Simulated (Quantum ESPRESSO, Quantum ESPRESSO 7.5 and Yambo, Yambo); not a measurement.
**SnS2 (1T monolayer): G0W0 with and without spin-orbit coupling**

Wanted: the effect of spin-orbit coupling on the quasiparticle gap of SnS2 (1T monolayer).

Main program and level: Quantum ESPRESSO 7.5 and Yambo 5.3.0; PBE and many-body steps on it, plane waves.

This is a report of a sequence of runs, with most program output left out.

## (1) Starting point

The cell holds 3 atoms: 1 Sn and 2 S. Cell: a = 3.705 Å, b = 3.705 Å, c = 15.000 Å, α = 90.0°, β = 90.0°, γ = 120.0°. Vacuum lies along c.

The structure was relaxed with PBE. The runs that relaxed it are not among those shown.

## (2) Empty states on the mesh, 6×6×1 mesh, 109 bands

This step: Quantum ESPRESSO 7.5; DFT, PBE, plane waves, norm-conserving pseudopotentials.

The sums over transitions need many empty states on a uniform mesh; this step solves for them.

pw.in

```
&control
  calculation = 'nscf'
  prefix = 'x'
  outdir = 'o'
  pseudo_dir = 'pseudo'
/
&system
  ibrav = 0
  nat = 3
  ntyp = 2
  ecutwfc = 64.0
  nbnd = 109
  force_symmorphic = .true.
/
&electrons
  conv_thr = 1e-9
  electron_maxstep = 80
  diago_full_acc = .true.
  diago_thr_init = 5e-6
/
ATOMIC_SPECIES
  Sn 118.71 Sn.upf
  S 32.06 S.upf
CELL_PARAMETERS angstrom
  3.7050159767 -0.0000000002 0.0000000000
  -1.8525079882 3.2086379573 0.0000000000
  0.0000000000 0.0000000000 15.0000000000
ATOMIC_POSITIONS crystal
  Sn 0.0000000000 0.0000000000 0.5000000000
  S 0.3333333333 0.6666666667 0.5986845022
  S 0.6666666667 0.3333333333 0.4013154978
K_POINTS automatic
  6 6 1 0 0 0
```

On the command line:

```bash
OMP_NUM_THREADS=1 mpirun -n 4 pw.x -nk 4 -in pw.in > pw.out
```

Elapsed: 24 s, on 4 MPI ranks of Arm Neoverse V1, shared host; peak memory 0.66 GiB.

Numbers from this step:

```yaml
gap: 1.555 eV
k_of_the_valence_top: 0, 0.1667, 0
k_of_the_conduction_bottom: 0, -0.5, 0
least_direct_gap: 1.792 eV
k_points_computed: 7
lowest_point_of_the_top_converged_band_above_the_valence_top: 38.68 eV
```

On this mesh the gap is 1.555 eV.

The density comes from a self-consistent run that is not shown.

## (3) Conversion and set-up

This step: Yambo 5.3.0; conversion and set-up on PBE, plane waves, norm-conserving pseudopotentials.

The states are converted to the many-body program's format and the q mesh is built.

On the command line:

```bash
(cd o/x.save; p2y > p2y.log; mv SAVE ../..); yambo > setup.log
```

Hardware: 1 MPI rank.

## (4) Scalar-relativistic

G0W0 replaces the xc potential by the self-energy, built once from these orbitals. Only a window of levels is corrected, while the sums run over the empty bands that the input names.

This step: G0W0 on PBE, plane waves, norm-conserving pseudopotentials.

gw1.in

```
HF_and_locXC
gw0
dyson
ppa
em1d
rim_cut
rim_w
RandQpts= 3000000
RandGvec= 100 RL
CUTGeo= "slab z"
RandGvecW= 9 RL
EXXRLvcs= 64 Ry
VXCRLvcs= 256 Ry
Chimod= "HARTREE"
% BndsRnXp
 1 | 109 |
%
NGsBlkXp= 9.5 Ry
% LongDrXp
 1 | 1 | 0 |
%
% GbndRnge
 1 | 109 |
%
DysSolver= "n"
ExtendOut
PPAPntXp= 27.21138 eV
% QPkrange
 2 | 2 | 12 | 15 |
 4 | 4 | 12 | 15 |
 1 | 1 | 12 | 15 |
%
```

On the command line:

```bash
OMP_NUM_THREADS=1 mpirun -n 4 yambo -F gw1.in -J gw1 -C gw1 > gw1.log
```

Numbers from this step:

```
G0W0 gap on the points computed              : 2.866 eV
starting gap on the mesh                     : 1.555 eV
k of the valence top                         : 0, 0.1667, 0
k of the conduction bottom                   : 0, -0.5, 0
least direct G0W0 gap on the computed points : 3.129 eV
Z at the valence top                         : 0.7547
Z at the conduction bottom                   : 0.7812
```

The gap on the mesh goes from 1.56 eV to 2.87 eV, a correction of +1.31 eV.

## (5) Empty states on the mesh, 6×6×1 mesh, 218 bands

This step: Quantum ESPRESSO 7.5; DFT, PBE with spin-orbit coupling, plane waves, norm-conserving pseudopotentials.

Changes to pw.in since step 2:

```diff
@@ -11,4 +11,6 @@
   ecutwfc = 64.0
-  nbnd = 109
+  nbnd = 218
   force_symmorphic = .true.
+  noncolin = .true.
+  lspinorb = .true.
 /
```

On the command line:

```bash
OMP_NUM_THREADS=1 mpirun -n 4 pw.x -nk 4 -in pw.in > pw.out
```

Wall time 2.3 min (4 MPI ranks); peak memory 1.8 GiB.

This step gave:

| Property | Result |
| --- | --- |
| gap | 1.560 eV |
| k of the valence top | 0, 0.1667, 0 |
| k of the conduction bottom | 0, -0.5, 0 |
| least direct gap | 1.795 eV |
| k points computed | 7 |
| lowest point of the top converged band, above the valence top | 38.68 eV |

On this mesh the gap is 1.560 eV.

The density comes from a self-consistent run that is not shown, made with spin-orbit coupling and fully relativistic files.

## (6) Conversion and set-up

This step: Yambo 5.3.0; conversion and set-up on PBE with spin-orbit coupling, plane waves, norm-conserving pseudopotentials.

On the command line:

```bash
(cd o/x.save; p2y > p2y.log; mv SAVE ../..); yambo > setup.log
```

## (7) With spin-orbit coupling

This step: G0W0 on PBE with spin-orbit coupling, plane waves, norm-conserving pseudopotentials.

gw3.in

```
HF_and_locXC
gw0
dyson
ppa
em1d
rim_cut
rim_w
RandQpts= 3000000
RandGvec= 100 RL
CUTGeo= "slab z"
RandGvecW= 9 RL
EXXRLvcs= 64 Ry
VXCRLvcs= 256 Ry
Chimod= "HARTREE"
% BndsRnXp
 1 | 218 |
%
NGsBlkXp= 9.5 Ry
% LongDrXp
 1 | 1 | 0 |
%
% GbndRnge
 1 | 218 |
%
DysSolver= "n"
ExtendOut
PPAPntXp= 27.21138 eV
% QPkrange
 2 | 2 | 23 | 30 |
 4 | 4 | 23 | 30 |
 1 | 1 | 23 | 30 |
%
```

On the command line:

```bash
OMP_NUM_THREADS=1 mpirun -n 4 yambo -F gw3.in -J gw3 -C gw3 > gw3.log
```

Numbers from this step:

```yaml
g0w0_gap_on_the_points_computed: 2.869 eV
starting_gap_on_the_mesh: 1.560 eV
k_of_the_valence_top: 0, 0.1667, 0
k_of_the_conduction_bottom: 0, -0.5, 0
least_direct_g0w0_gap_on_the_computed_points: 3.133 eV
z_at_the_valence_top: 0.7547
z_at_the_conduction_bottom: 0.7811
```

Against G0W0 in Yambo (6×6×1 mesh, 109 bands, screening to 129.3 eV, Godby-Needs plasmon pole), the gap moves by +0.003 eV.

## (8) The runs together

| run | mesh | bands | screening cutoff (eV) | DFT gap (eV) | gap on the mesh (eV) | direct (eV) |
| --- | --- | --- | --- | --- | --- | --- |
| scalar-relativistic | 6×6×1 | 109 | 129.3 | 1.555 | 2.866 | 3.129 |
| with spin-orbit coupling | 6×6×1 | 218 | 129.3 | 1.560 | 2.869 | 3.133 |

## (9) What came out

```
scalar-relativistic      : 2.866 eV
with spin-orbit coupling : 2.869 eV
known limits             : not at the basis limit; exchange with frozen shells missing; no spin-orbit coupling in some runs
```

In words: With spin-orbit coupling: +0.003 eV against scalar-relativistic. Bands and cutoff are finite, so the gap is not at the basis limit. The miss can reach some tenths of an eV and take either sign; the mesh is an error of its own. In the G0W0 runs levels were corrected at 3 k points alone, so a gap called «on the mesh» is the least over those, and an edge elsewhere would be missed. The norm-conserving file of at least one element keeps a d shell over frozen s and p shells of the same row. Exchange with those shells is missing from the self-energy, an error of 0.3 to 0.9 eV in cases checked, whose sign depends on which edge lies on those atoms.

[Paths, hosts, dates, memory and timing lines, banners, echoed tables and standing remarks are left out of the program output.]

[Logs are printed without paths, hosts, clocks, repeated set-up lines and the standing remarks that a program may print on its own settings, such as how far it seeks lower states.]

[Runs of the session that timed out or met a known fault of the program may be left out.]

[Hosts, paths, dates, database ids (printed as entryN), source tags and the programs' standing remarks are cut or masked in the printed files.]
